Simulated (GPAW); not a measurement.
# 1T-PtSTe monolayer in an electric field

Aim: the dipole that a field along the normal induces in 1T-PtSTe monolayer.

Main program and level: GPAW 26.7.0; GPAW, PAW setups; layer in a repeated cell with vacuum, relaxation of atoms and in-plane cell, in the first sound run; inputs show where later runs differ.

**1. Set-up**

The cell holds 3 atoms: 1 Te, 1 Pt and 1 S. Cell: a = 3.795 Å, b = 3.795 Å, c = 20.338 Å, α = 90.0°, β = 90.0°, γ = 120.0°. Vacuum lies along c.

**2. Relaxation**

Forces are removed first; all later runs use this geometry.

Contents of run.py:

```python
import json
import numpy as np
from ase import Atoms
from ase.filters import FrechetCellFilter
from ase.optimize import BFGS
from gpaw import GPAW, PW

slab = Atoms(
    ['Te', 'Pt', 'S'],
    positions=[
        [1.89750, 1.09552, 9.00000],
        [0.00000, 0.00000, 10.44385],
        [-0.00000, 2.19104, 11.33828]],
    cell=[[3.795, 0.0, 0.0], [-1.8975, 3.28657, 0.0], [0.0, 0.0, 20.3383]],
    pbc=[True, True, True])

slab.calc = GPAW(mode=PW(600), xc='PBE', kpts={'size': (9, 9, 1), 'gamma': True},
                 occupations={'name': 'fermi-dirac', 'width': 0.05}, nbands='160%',
                 convergence={'density': 1e-05}, maxiter=200,
                 symmetry={'tolerance': 1e-3}, txt='slab.txt')
result = {}
# The in-plane cell is free; stress needs a cell that repeats along all three vectors
path = []
opt = BFGS(FrechetCellFilter(slab, mask=[1, 1, 0, 0, 0, 1]), maxstep=0.2)
opt.attach(lambda: path.append((slab.get_potential_energy(), slab.positions.tolist(), slab.get_forces().tolist())))
result['relaxed'] = bool(opt.run(fmax=0.02, steps=45))
result['path'] = path
result['cell'] = slab.cell.tolist()
print('in-plane lattice', slab.cell.cellpar().round(4)[[0, 1, 5]])
energy = slab.get_potential_energy()
fermi = slab.calc.get_fermi_level()
v = slab.calc.get_electrostatic_potential().mean((0, 1)) - fermi
n = slab.calc.get_pseudo_density().mean((0, 1))
L = slab.cell[2, 2]
z = np.arange(len(v)) * L / len(v)
low, high = slab.positions[:, 2].min(), slab.positions[:, 2].max()
below, above = np.interp([low - 6.8, high + 6.8], z, v)
slopes = [np.interp(x, z, np.gradient(v, z)) for x in (low - 6.8, high + 6.8)]
eps = np.array([[slab.calc.get_eigenvalues(k, s) for k in range(len(slab.calc.get_ibz_k_points()))]
                for s in range(slab.calc.get_number_of_spins())]) - fermi
top, bottom = eps[eps < 0].max(), eps[eps > 0].min()
dipole = slab.get_dipole_moment()[2]
print(f'energy {energy:.4f} eV, Fermi level {fermi:.4f} eV, dipole {dipole:.5f} e A')
print(f'potential 6.8 A off the faces, from the Fermi level: lower {below:.4f} eV, upper {above:.4f} eV')
print(f'slope of the potential there: lower {slopes[0]:.5f}, upper {slopes[1]:.5f} eV/A')
print(f'nearest levels on the mesh: {top:.4f} and {bottom:.4f} eV')
print('magnetic moment', round(slab.get_magnetic_moment(), 3))
result.update(energy=energy, fermi=fermi, dipole=dipole, below=below, above=above, slopes=slopes, edges=[top, bottom],
              z=z.tolist(), v=v.tolist(), n=n.tolist(), positions=slab.positions.tolist(),
              forces=slab.get_forces(apply_constraint=False).tolist(), moments=slab.get_magnetic_moments().tolist())
json.dump(result, open('result.json', 'w'))
```

The run is started by

```
OMP_NUM_THREADS=1 OPENBLAS_NUM_THREADS=1 python run.py
```

The program printed:

```text
Step          Energy          fmax
BFGS:    0      -14.168041        2.693290
BFGS:    1      -14.361267        1.952678
BFGS:    2      -14.553126        0.314176
BFGS:    3      -14.556939        0.245972
BFGS:    4      -14.562575        0.233853
BFGS:    5      -14.569363        0.234883
BFGS:    6      -14.574861        0.157842
BFGS:    7      -14.576836        0.063656
BFGS:    8      -14.577107        0.035135
BFGS:    9      -14.577154        0.021922
BFGS:   10      -14.577170        0.006684
in-plane lattice [  3.8078   3.8078 120.    ]
energy -14.5772 eV, Fermi level -1.7885 eV, dipole -0.13739 e A
potential 6.8 A off the faces, from the Fermi level: lower 4.8347 eV, upper 5.2348 eV
slope of the potential there: lower -0.09708, upper -0.09719 eV/A
nearest levels on the mesh: -0.4920 and 0.4226 eV
magnetic moment 0.0
```

The job ended after 9.3 min (1 thread of Arm Neoverse V2, shared host; peak memory 0.4 GiB).

Numbers from this step:

```yaml
dipole_along_the_normal: -0.1374 e·Å
levels_nearest_the_fermi_level_on_the_mesh: -0.4920, 0.4226 eV from the Fermi level
```

Electrostatic potential energy of an electron (without an applied field's), less the Fermi level, planar mean against z:

```
z (Å)  electrostatic potential energy of an electron (without an applied field's), less the Fermi level, planar mean (eV)
    0                                                                                                                5.04
    1                                                                                                                4.94
    2                                                                                                                4.85
    3                                                                                                                4.75
    4                                                                                                                4.65
    5                                                                                                                4.55
    6                                                                                                                4.44
    7                                                                                                                4.06
    8                                                                                                              -0.238
    9                                                                                                               -17.8
   10                                                                                                               -11.0
   11                                                                                                               -7.60
   12                                                                                                               -2.22
   13                                                                                                                5.35
   14                                                                                                                5.63
   15                                                                                                                5.56
   16                                                                                                                5.46
   17                                                                                                                5.36
   18                                                                                                                5.27
   19                                                                                                                5.17
   20                                                                                                                5.07
```

The pseudo valence density, planar mean by z:

```
z (Å)  pseudo valence density, planar mean (e/Å³)
  5.0                                      5.8e-5
  5.5                                      2.2e-4
  6.0                                      8.3e-4
  6.5                                     0.00322
  7.0                                      0.0126
  7.5                                      0.0483
  8.0                                       0.158
  8.5                                       0.243
  9.0                                       0.142
  9.5                                       0.446
 10.0                                       0.890
 10.5                                        1.23
 11.0                                       0.548
 11.5                                       0.331
 12.0                                       0.270
 12.5                                      0.0953
 13.0                                      0.0214
 13.5                                     0.00457
 14.0                                     0.00102
 14.5                                      2.4e-4
 15.0                                      5.7e-5
```

The relaxation lowered the energy of the cell by 0.410 eV (energies extrapolated to zero smearing; the optimiser's log prints free energies). The largest force left on a free atom is 0.0067 eV/Å.

**3. Plane waves, PBE**

The work function is the vacuum plateau of the electrostatic potential less the Fermi level; a dipole layer lets the two faces have plateaus of their own.

This step: GPAW, PAW setups; slab in vacuum (GPAW 26.7.0).

The cell differs from the one that the last finished run ended in (c 20.338 → 20.619 Å).

Edit run.py of step 2 so:

```diff
@@ -3,4 +3,2 @@
 from ase import Atoms
-from ase.filters import FrechetCellFilter
-from ase.optimize import BFGS
 from gpaw import GPAW, PW
@@ -10,21 +8,14 @@
     positions=[
-        [1.89750, 1.09552, 9.00000],
-        [0.00000, 0.00000, 10.44385],
-        [-0.00000, 2.19104, 11.33828]],
-    cell=[[3.795, 0.0, 0.0], [-1.8975, 3.28657, 0.0], [0.0, 0.0, 20.3383]],
-    pbc=[True, True, True])
+        [1.90389, 1.09921, 9.00000],
+        [0.00000, -0.00000, 10.42912],
+        [-0.00000, 2.19842, 11.61942]],
+    cell=[[3.80779, 0.0, 0.0], [-1.90389, 3.29764, 0.0], [0.0, 0.0, 20.6194]],
+    pbc=[True, True, False])
 
-slab.calc = GPAW(mode=PW(600), xc='PBE', kpts={'size': (9, 9, 1), 'gamma': True},
+slab.calc = GPAW(mode=PW(400), xc='PBE', kpts={'size': (9, 9, 1), 'gamma': True},
                  occupations={'name': 'fermi-dirac', 'width': 0.05}, nbands='160%',
                  convergence={'density': 1e-05}, maxiter=200,
+                 poissonsolver={'dipolelayer': 'xy'},
                  symmetry={'tolerance': 1e-3}, txt='slab.txt')
 result = {}
-# The in-plane cell is free; stress needs a cell that repeats along all three vectors
-path = []
-opt = BFGS(FrechetCellFilter(slab, mask=[1, 1, 0, 0, 0, 1]), maxstep=0.2)
-opt.attach(lambda: path.append((slab.get_potential_energy(), slab.positions.tolist(), slab.get_forces().tolist())))
-result['relaxed'] = bool(opt.run(fmax=0.02, steps=45))
-result['path'] = path
-result['cell'] = slab.cell.tolist()
-print('in-plane lattice', slab.cell.cellpar().round(4)[[0, 1, 5]])
 energy = slab.get_potential_energy()
```

The program printed:

```text
energy -14.5156 eV, Fermi level -1.8461 eV, dipole -0.10401 e A
potential 6.8 A off the faces, from the Fermi level: lower 4.3062 eV, upper 5.8013 eV
slope of the potential there: lower 0.00002, upper -0.00005 eV/A
nearest levels on the mesh: -0.4862 and 0.4175 eV
magnetic moment 0.0
```

The job ended after 31 s (1 thread; peak memory 0.21 GiB).

This step gave:

```yaml
dipole_along_the_normal: -0.1040 e·Å
levels_nearest_the_fermi_level_on_the_mesh: -0.4862, 0.4175 eV from the Fermi level
upper_work_function: 5.801 eV
lower_work_function: 4.306 eV
upper_ionisation_energy: 6.287 eV
```

Electrostatic potential energy of an electron (without an applied field's), less the Fermi level, planar mean against z:

z (Å), electrostatic potential energy of an electron (without an applied field's), less the Fermi level, planar mean (eV) and a bar from the least value:
```
      0.0        5.1 #############################
      0.5        4.3 ############################
      1.0        4.3 ############################
      1.5        4.3 ############################
      2.0        4.3 ############################
      2.5        4.3 ############################
      3.0        4.3 ############################
      3.5        4.3 ############################
      4.0        4.3 ############################
      4.5        4.3 ############################
      5.0        4.3 ############################
      5.5        4.3 ############################
      6.0        4.3 ############################
      6.5        4.2 ############################
      7.0        4.1 ############################
      7.5        3.4 ###########################
      8.0        0.7 ########################
      8.5       -7.9 #############
      9.0      -18.1 
      9.5      -10.3 ##########
     10.0       -9.8 ##########
     10.5      -13.7 #####
     11.0       -7.9 #############
     11.5      -12.1 ########
     12.0       -4.3 #################
     12.5        3.4 ###########################
     13.0        5.3 #############################
     13.5        5.7 ##############################
     14.0        5.8 ##############################
     14.5        5.8 ##############################
     15.0        5.8 ##############################
     15.5        5.8 ##############################
     16.0        5.8 ##############################
     16.5        5.8 ##############################
     17.0        5.8 ##############################
     17.5        5.8 ##############################
     18.0        5.8 ##############################
     18.5        5.8 ##############################
     19.0        5.8 ##############################
     19.5        5.8 ##############################
     20.0        5.8 ##############################
     20.5        5.3 #############################
```

The pseudo valence density, planar mean by z:

```
z (Å)  pseudo valence density, planar mean (e/Å³)
    5                                      5.2e-5
    6                                      6.8e-4
    7                                      0.0102
    8                                       0.132
    9                                       0.117
   10                                       0.765
   11                                       0.614
   12                                       0.293
   13                                      0.0286
   14                                     0.00127
   15                                      6.7e-5
```

The layer is gapped, so the Fermi level lies somewhere inside the gap, set by smearing and numerics, and these work functions are no property of the material; the band edges below the vacuum level are. The potential is flat to 4.8e-5 eV/Å where it is read, so the vacuum is wide enough.

**4. In a field**

A uniform field along the normal polarises the slab; the atoms stay fixed, so this is the electronic response alone.

Edit run.py of step 3 so:

```diff
@@ -4,2 +4,3 @@
 from gpaw import GPAW, PW
+from gpaw.external import ConstantElectricField
 
@@ -18,2 +19,3 @@
                  poissonsolver={'dipolelayer': 'xy'},
+                 external=ConstantElectricField(-0.2, [0, 0, 1]),
                  symmetry={'tolerance': 1e-3}, txt='slab.txt')
```

The program printed:

```text
energy -14.5433 eV, Fermi level -1.8198 eV, dipole -0.17259 e A
potential 6.8 A off the faces, from the Fermi level: lower 3.7739 eV, upper 6.2612 eV
slope of the potential there: lower 0.00003, upper -0.00005 eV/A
nearest levels on the mesh: -0.4981 and 0.4278 eV
magnetic moment 0.0
```

Elapsed: 1.8 min, on 1 thread; peak memory 0.31 GiB.

This step gave:

```yaml
dipole_along_the_normal: -0.1726 e·Å
levels_nearest_the_fermi_level_on_the_mesh: -0.4981, 0.4278 eV from the Fermi level
potential_below_the_slab_the_applied_field_s_own_ramp_left_out: 3.774 eV from the Fermi level
potential_above_the_slab_the_applied_field_s_own_ramp_left_out: 6.261 eV from the Fermi level
```

Table of electrostatic potential energy of an electron (without an applied field's), less the Fermi level, planar mean by z:

z (Å), electrostatic potential energy of an electron (without an applied field's), less the Fermi level, planar mean (eV) and a bar from the least value:
```
      0.0        5.0 ############################
      0.5        3.8 ###########################
      1.0        3.8 ###########################
      1.5        3.8 ###########################
      2.0        3.8 ###########################
      2.5        3.8 ###########################
      3.0        3.8 ###########################
      3.5        3.8 ###########################
      4.0        3.8 ###########################
      4.5        3.8 ###########################
      5.0        3.8 ###########################
      5.5        3.8 ###########################
      6.0        3.8 ###########################
      6.5        3.7 ###########################
      7.0        3.5 ###########################
      7.5        2.9 ##########################
      8.0        0.2 #######################
      8.5       -8.3 ############
      9.0      -18.3 
      9.5      -10.5 ##########
     10.0       -9.8 ##########
     10.5      -13.7 ######
     11.0       -7.8 #############
     11.5      -11.8 ########
     12.0       -4.0 ##################
     12.5        3.8 ###########################
     13.0        5.7 #############################
     13.5        6.1 ##############################
     14.0        6.2 ##############################
     14.5        6.3 ##############################
     15.0        6.3 ##############################
     15.5        6.3 ##############################
     16.0        6.3 ##############################
     16.5        6.3 ##############################
     17.0        6.3 ##############################
     17.5        6.3 ##############################
     18.0        6.3 ##############################
     18.5        6.3 ##############################
     19.0        6.3 ##############################
     19.5        6.3 ##############################
     20.0        6.3 ##############################
     20.5        5.5 #############################
```

The dipole is now -0.173 e Å, against -0.10 in the run without a field.

**5. Field on**

Edit run.py of step 4 so:

```diff
@@ -19,3 +19,3 @@
                  poissonsolver={'dipolelayer': 'xy'},
-                 external=ConstantElectricField(-0.2, [0, 0, 1]),
+                 external=ConstantElectricField(-0.1, [0, 0, 1]),
                  symmetry={'tolerance': 1e-3}, txt='slab.txt')
```

The program printed:

```text
energy -14.5277 eV, Fermi level -1.8323 eV, dipole -0.13819 e A
potential 6.8 A off the faces, from the Fermi level: lower 4.0390 eV, upper 6.0305 eV
slope of the potential there: lower 0.00003, upper -0.00005 eV/A
nearest levels on the mesh: -0.4921 and 0.4226 eV
magnetic moment 0.0
```

Wall time 1.8 min (1 thread); peak memory 0.31 GiB.

Numbers from this step:

```yaml
dipole_along_the_normal: -0.1382 e·Å
levels_nearest_the_fermi_level_on_the_mesh: -0.4921, 0.4226 eV from the Fermi level
potential_below_the_slab_the_applied_field_s_own_ramp_left_out: 4.039 eV from the Fermi level
potential_above_the_slab_the_applied_field_s_own_ramp_left_out: 6.030 eV from the Fermi level
```

The electrostatic potential energy of an electron (without an applied field's), less the Fermi level, planar mean by z:

```
z (Å)  electrostatic potential energy of an electron (without an applied field's), less the Fermi level, planar mean (eV)
    0                                                                                                                5.03
    1                                                                                                                4.04
    2                                                                                                                4.04
    3                                                                                                                4.04
    4                                                                                                                4.04
    5                                                                                                                4.04
    6                                                                                                                4.02
    7                                                                                                                3.80
    8                                                                                                               0.459
    9                                                                                                               -18.2
   10                                                                                                               -9.79
   11                                                                                                               -7.88
   12                                                                                                               -4.14
   13                                                                                                                5.50
   14                                                                                                                6.00
   15                                                                                                                6.03
   16                                                                                                                6.03
   17                                                                                                                6.03
   18                                                                                                                6.03
   19                                                                                                                6.03
   20                                                                                                                6.03
```

The dipole is now -0.138 e Å, against -0.10 in the run without a field.

(Part 1 of 2 ends here.)

[Logs are printed without paths, hosts, clocks, repeated set-up lines and the standing remarks that a program may print on its own settings, such as how far it seeks lower states.]

[Hosts, paths, dates, database ids (printed as entryN), source tags and the programs' standing remarks are cut or masked in the printed files.]
